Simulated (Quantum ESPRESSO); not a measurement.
# 2H-WS2 on 2H-MoS2, AA' stacking, stepped through the field along the normal, part 2 of 4

Wanted: a table for 2H-WS2 on 2H-MoS2, AA' stacking against the field along the normal, and what can be fitted to it.

Quantum ESPRESSO 7.5; plane-wave DFT, PBE, GBRV ultrasoft pseudopotentials.

So far. Step 2 (Variable-cell relaxation of the reference):  The last row is no step: it is a fresh SCF in the final cell with a new plane-wave basis, +1 meV from the row before.

## (3) Ground state, 0 V/Å

The self-consistent run of this member.

Level of this step: plane-wave DFT, PBE, GBRV ultrasoft pseudopotentials (Quantum ESPRESSO 7.5).

Contents of m0.scf.in:

```
&control
  prefix = 'm0.scf'
  outdir = './out'
  pseudo_dir = './pseudo'
  calculation = 'scf'
  tprnfor = .true.
  tefield = .true.
  dipfield = .true.
/
&system
  ibrav = 0
  nat = 6
  ntyp = 3
  ecutwfc = 40
  ecutrho = 200
  occupations = 'smearing'
  smearing = 'fd'
  degauss = 0.002
  edir = 3
  emaxpos = 0.97
  eopreg = 0.04
  eamp = 0.0
  nbnd = 32
/
&electrons
  conv_thr = 1e-09
  mixing_beta = 0.4
  electron_maxstep = 120
  mixing_mode = 'plain'
/
ATOMIC_SPECIES
  S   32.0600  s_pbe_v1.4.uspp.F.UPF
  Mo  95.9500  mo_pbe_v1.uspp.F.UPF
  W   183.8400  w_pbe_v1.2.uspp.F.UPF
CELL_PARAMETERS angstrom
  3.15601791800000 0.00000000000000 0.00000000000000
  -1.57800895900000 2.73319169200000 0.00000000000000
  0.00000000000000 0.00000000000000 26.93821797000000
ATOMIC_POSITIONS crystal
  S   0.333333333300 0.666666666700 0.326264900900
  Mo  0.000000000000 0.000000000000 0.384374284800
  S   0.333333333300 0.666666666700 0.442437374400
  S   0.000000000000 0.000000000000 0.553124984500
  W   0.333333333300 0.666666666700 0.611669973600
  S   0.000000000000 0.000000000000 0.670266756600
K_POINTS automatic
  12 12 1 0 0 0
```

Run with:

```console
$ OMP_NUM_THREADS=1 mpirun -n 4 pw.x -nk 4 -in m0.scf.in > m0.scf.out
```

The log of the run:

```text
[banner, memory and clock lines left out]
Program PWSCF v.7.5 starts
[citation notice left out]

[...]
bravais-lattice index     =            0
     lattice parameter (alat)  =       5.9640  a.u.
     unit-cell volume          =    1568.1046 (a.u.)^3
     number of atoms/cell      =            6
     number of atomic types    =            3
     number of electrons       =        52.00
     number of Kohn-Sham states=           32
     kinetic-energy cutoff     =      40.0000  Ry
     charge density cutoff     =     200.0000  Ry
     scf convergence threshold =      1.0E-09
     mixing beta               =       0.4000
     number of iterations used =            8  plain     mixing
     Exchange-correlation= SLA  PW   PBE  PBE
                           (   1   4   3   4   0   0   0)

[...]
PseudoPot. # 1 for S  read from file:
     ./pseudo/s_pbe_v1.4.uspp.F.UPF
     Pseudo is Ultrasoft + core correction, Zval =  6.0
     Generated by new atomic code, or converted to UPF format
     Using radial grid of  907 points,  6 beta functions with:
                l(1) =   0
                l(2) =   0
                l(3) =   1
                l(4) =   1
                l(5) =   2
                l(6) =   2
     Q(r) pseudized with  8 coefficients,  rinner =    1.300   1.300   1.300
                                                       1.300   1.300

     PseudoPot. # 2 for Mo read from file:
     ./pseudo/mo_pbe_v1.uspp.F.UPF
     Pseudo is Ultrasoft + core correction, Zval = 14.0
     Generated by new atomic code, or converted to UPF format
     Using radial grid of  889 points,  6 beta functions with:
                l(1) =   0
                l(2) =   0
                l(3) =   1
                l(4) =   1
                l(5) =   2
                l(6) =   2
     Q(r) pseudized with  6 coefficients,  rinner =    1.000   1.000   1.000
                                                       1.000   1.000

     PseudoPot. # 3 for W  read from file:
     ./pseudo/w_pbe_v1.2.uspp.F.UPF
     Pseudo is Ultrasoft + core correction, Zval = 14.0
     Generated by new atomic code, or converted to UPF format
     Using radial grid of  923 points,  8 beta functions with:
                l(1) =   0
                l(2) =   0
                l(3) =   0
                l(4) =   1
                l(5) =   1
                l(6) =   2
                l(7) =   2
                l(8) =   3
     Q(r) pseudized with  6 coefficients,  rinner =    1.350   1.350   1.350
                                                       1.350   1.350   1.350
                                                       1.350

     atomic species   valence    mass     pseudopotential
     S                 6.00    32.06000     S ( 1.00)
     Mo               14.00    95.95000     Mo( 1.00)
     W                14.00   183.84000     W ( 1.00)

     No symmetry found

[...]
number of k points=    74  Fermi-Dirac smearing, width (Ry)=  0.0020
[...]
Dense  grid:    75103 G-vectors     FFT dimensions: (  27,  27, 240)

     Smooth grid:    53353 G-vectors     FFT dimensions: (  25,  25, 216)

     Initial potential from superposition of free atoms

     starting charge      51.8985, renormalised to      52.0000

     negative rho (up, down):  6.578E-02 0.000E+00

     Adding external electric field

     Computed dipole along edir(3) :
        Dipole                0.5755 Ry au,          1.4627 Debye
        Dipole field          0.0046 Ry au,

        Potential amp.       -0.4507 Ry
        Total length         48.8696 bohr

     Starting wfcs are   42 randomized atomic wfcs

     per-process dynamical memory:   122.3 Mb

     Self-consistent Calculation

     iteration #  1     ecut=    40.00 Ry     beta= 0.40
     Davidson diagonalization with overlap
     ethr =  1.00E-02,  avg # of iterations =  2.5

     negative rho (up, down):  6.799E-02 0.000E+00

     Adding external electric field

     Computed dipole along edir(3) :
        Dipole              -13.3674 Ry au,        -33.9764 Debye
        Dipole field         -0.1071 Ry au,

        Potential amp.       10.4701 Ry
        Total length         48.8696 bohr

     total energy              =    -376.54713455 Ry
     estimated scf accuracy    <      29.78349372 Ry

     iteration #  2     ecut=    40.00 Ry     beta= 0.40
[...]
negative rho (up, down):  6.493E-02 0.000E+00

[...]
Dipole                1.0426 Ry au,          2.6500 Debye
[...]
total energy              =    -330.66823396 Ry
     estimated scf accuracy    <    5510.28154454 Ry

     iteration #  3     ecut=    40.00 Ry     beta= 0.40
[...]
negative rho (up, down):  6.596E-02 0.000E+00

[...]
Dipole                0.9777 Ry au,          2.4852 Debye
[...]
total energy              =    -383.35274757 Ry
     estimated scf accuracy    <     908.62453028 Ry

     iteration #  4     ecut=    40.00 Ry     beta= 0.40
[...]
negative rho (up, down):  6.611E-02 0.000E+00

[...]
Dipole                0.7434 Ry au,          1.8896 Debye
[...]
total energy              =    -395.02202107 Ry
     estimated scf accuracy    <       9.14599554 Ry

     iteration #  5     ecut=    40.00 Ry     beta= 0.40
[...]
negative rho (up, down):  6.618E-02 0.000E+00

[...]
Dipole                0.7463 Ry au,          1.8969 Debye
[...]
total energy              =    -395.20684345 Ry
     estimated scf accuracy    <       0.46723956 Ry

     iteration #  6     ecut=    40.00 Ry     beta= 0.40
[...]
negative rho (up, down):  6.664E-02 0.000E+00

[...]
Dipole                0.6229 Ry au,          1.5831 Debye
[...]
total energy              =    -395.25542936 Ry
     estimated scf accuracy    <       0.13934277 Ry

[...]
iteration # 20     ecut=    40.00 Ry     beta= 0.40
[...]
negative rho (up, down):  6.877E-02 0.000E+00

[...]
Dipole                0.0038 Ry au,          0.0097 Debye
[...]
total energy              =    -395.24147451 Ry
     estimated scf accuracy    <       0.00000012 Ry

     iteration # 21     ecut=    40.00 Ry     beta= 0.40
[...]
negative rho (up, down):  6.877E-02 0.000E+00

[...]
Dipole                0.0037 Ry au,          0.0094 Debye
[...]
total energy              =    -395.24147453 Ry
     estimated scf accuracy    <          8.8E-09 Ry

     iteration # 22     ecut=    40.00 Ry     beta= 0.40
[...]
negative rho (up, down):  6.877E-02 0.000E+00

[...]
Dipole                0.0036 Ry au,          0.0092 Debye
[...]
total energy              =    -395.24147454 Ry
     estimated scf accuracy    <          2.0E-09 Ry

     iteration # 23     ecut=    40.00 Ry     beta= 0.40
[...]
negative rho (up, down):  6.877E-02 0.000E+00

[...]
Dipole                0.0037 Ry au,          0.0093 Debye
[...]
End of self-consistent calculation

          k = 0.0000 0.0000 0.0000 (  6595 PWs)   bands (ev):

   -72.1237 -59.1746 -36.3798 -36.1972 -36.1972 -33.3250 -33.0897 -33.0897
   -12.9806 -12.4972 -11.3997 -11.1222  -4.7035  -3.9251  -0.9171  -0.9171
    -0.9048  -0.9048  -0.7904   0.2158   0.2158   0.3203   0.3334   0.3334
     1.4906   2.2181   4.5069   4.5069   4.7341   4.7341   4.8352   4.8352

          k = 0.0000 0.0962 0.0000 (  6617 PWs)   bands (ev):

   -72.1224 -59.1718 -36.3754 -36.2223 -36.2031 -33.3195 -33.1175 -33.0960
   -12.8630 -12.3911 -11.3518 -11.0807  -4.5666  -3.8033  -1.2231  -1.1420
    -1.0390  -0.8042  -0.7921  -0.3517   0.0468   0.1481   0.3757   0.7125
     1.4725   2.0679   4.3822   4.4927   4.6112   4.6902   4.6971   4.7529

[...]
the Fermi energy is     2.7614 ev

!    total energy              =    -395.24147454 Ry
     estimated scf accuracy    <          2.1E-10 Ry
     smearing contrib. (-TS)   =      -0.00000000 Ry
     internal energy E=F+TS    =    -395.24147454 Ry

     The total energy is F=E-TS. E is the sum of the following terms:
     one-electron contribution =   -3278.05951596 Ry
     hartree contribution      =    1644.02595116 Ry
     xc contribution           =     -94.54720676 Ry
     ewald contribution        =    1333.33929692 Ry
     electric field correction =       0.00000011 Ry

     convergence has been achieved in  23 iterations

     negative rho (up, down):  6.877E-02 0.000E+00

     Forces acting on atoms (cartesian axes, Ry/au):

     atom    1 type  1   force =    -0.00000000    0.00000002   -0.00443549
     atom    2 type  2   force =     0.00000001    0.00000004   -0.00258979
     atom    3 type  1   force =     0.00000006   -0.00000005   -0.00018382
     atom    4 type  1   force =    -0.00000005   -0.00000004    0.00012254
     atom    5 type  3   force =     0.00000006    0.00000003    0.00278190
     atom    6 type  1   force =    -0.00000007   -0.00000001    0.00430466

     Total force =     0.007259     Total SCF correction =     0.000082

[...]
```

The job ended after 3.9 min (4 MPI ranks of Arm Neoverse V1, shared host; peak memory 1 GiB).

This step gave:

```
free energy                          : -5377.5342 eV
Fermi energy                         : 2.761 eV
dipole along the normal              : 0.001936 e·Å
valence top, on the run's zero       : 2.218 eV
conduction bottom, on the run's zero : 3.449 eV
gap by band count                    : 1.231 eV
```

## (4) Electrostatic potential, 0 V/Å

plot_num = 11 writes the bare and Hartree potential, from which vacuum levels or, in a crystal, the mean potential are read.

Contents of m0.pot.in:

```
&inputpp
  prefix = 'm0.scf'
  outdir = './out'
  filplot = 'm0.pot.dat'
  plot_num = 11
/
```

Run with:

```console
$ OMP_NUM_THREADS=1 mpirun -n 4 pp.x -in m0.pot.in > m0.pot.out
```

The log of the run:

```text
[banner, memory and clock lines left out]
Program POST-PROC v.7.5 starts

          URL

     ./out/m0.scf.save/

     IMPORTANT: XC functional enforced from input :
     Exchange-correlation= PBE
                           (   1   4   3   4   0   0   0)
     Any further DFT definition will be discarded
     Please, verify this is what you really want

     negative rho (up, down):  6.877E-02 0.000E+00

     Adding external electric field

     Computed dipole along edir(3) :
        Dipole                0.0037 Ry au,          0.0093 Debye
        Dipole field          0.0000 Ry au,

        Potential amp.       -0.0029 Ry
        Total length         48.8696 bohr

     Calling punch_plot, plot_num =  11

     Adding external electric field

     Computed dipole along edir(3) :
        Dipole                0.0037 Ry au,          0.0093 Debye
        Dipole field          0.0000 Ry au,

        Potential amp.       -0.0029 Ry
        Total length         48.8696 bohr

     Writing data to file  m0.pot.dat
     Message from routine chdens:
     namelist plot not found or invalid, exiting
```

It took 1.3 s on 4 MPI ranks; peak memory 0.16 GiB.

Numbers from this step:

* slope of the potential above: 4.83e-5 eV/Å
* upper vacuum line continued to the top atoms, over the valence top: 5.354 eV
* slope of the potential below: -3.48e-5 eV/Å
* lower vacuum line continued to the bottom atoms, over the valence top: 5.395 eV
* vacuum level at the upper face over the valence top of the mesh: 5.355 eV
* vacuum level at the lower face over the valence top of the mesh: 5.395 eV

The potential energy, planar mean oscillates, so the rows of the table below give means over windows of 1.96 Å about each position, cut where the curve ends. Its maxima inside the range that stand out by 2 % of the span (Å: eV): 9.4: -6.37, 11.2: -6.29, 13.4: 4.43, 15.6: -6.56, 17.4: -6.60. Its minima: 8.9: -13.9, 10.3: -28.0, 11.9: -14.1, 14.9: -14.1, 16.5: -12.8, 18.1: -14.0.

Electrostatic potential energy of an electron, with the sawtooth; zero at the highest filled level of the SCF mesh. Potential energy, planar mean against z; means over each step:

```csv
z (Å),"potential energy, planar mean (eV)"
0.98,5.39
2.94,5.40
4.90,5.39
6.86,4.97
8.82,-7.81
10.78,-16.2
12.74,-2.11
14.70,-6.40
16.66,-9.75
18.62,-4.11
20.58,5.29
22.54,5.35
24.50,5.35
26.46,5.36
```

(Part 2 of 4 ends here.)

[Logs are printed without paths, hosts, clocks, repeated set-up lines and the standing remarks that a program may print on its own settings, such as how far it seeks lower states.]

[Hosts, paths, dates, database ids (printed as entryN), source tags and the programs' standing remarks are cut or masked in the printed files.]

[Maps of the electrostatic potential energy from the unnamed code leave out the sawtooth potential of an applied field or a dipole correction, so their vacuum need not be flat; planar profiles and work functions include it.]
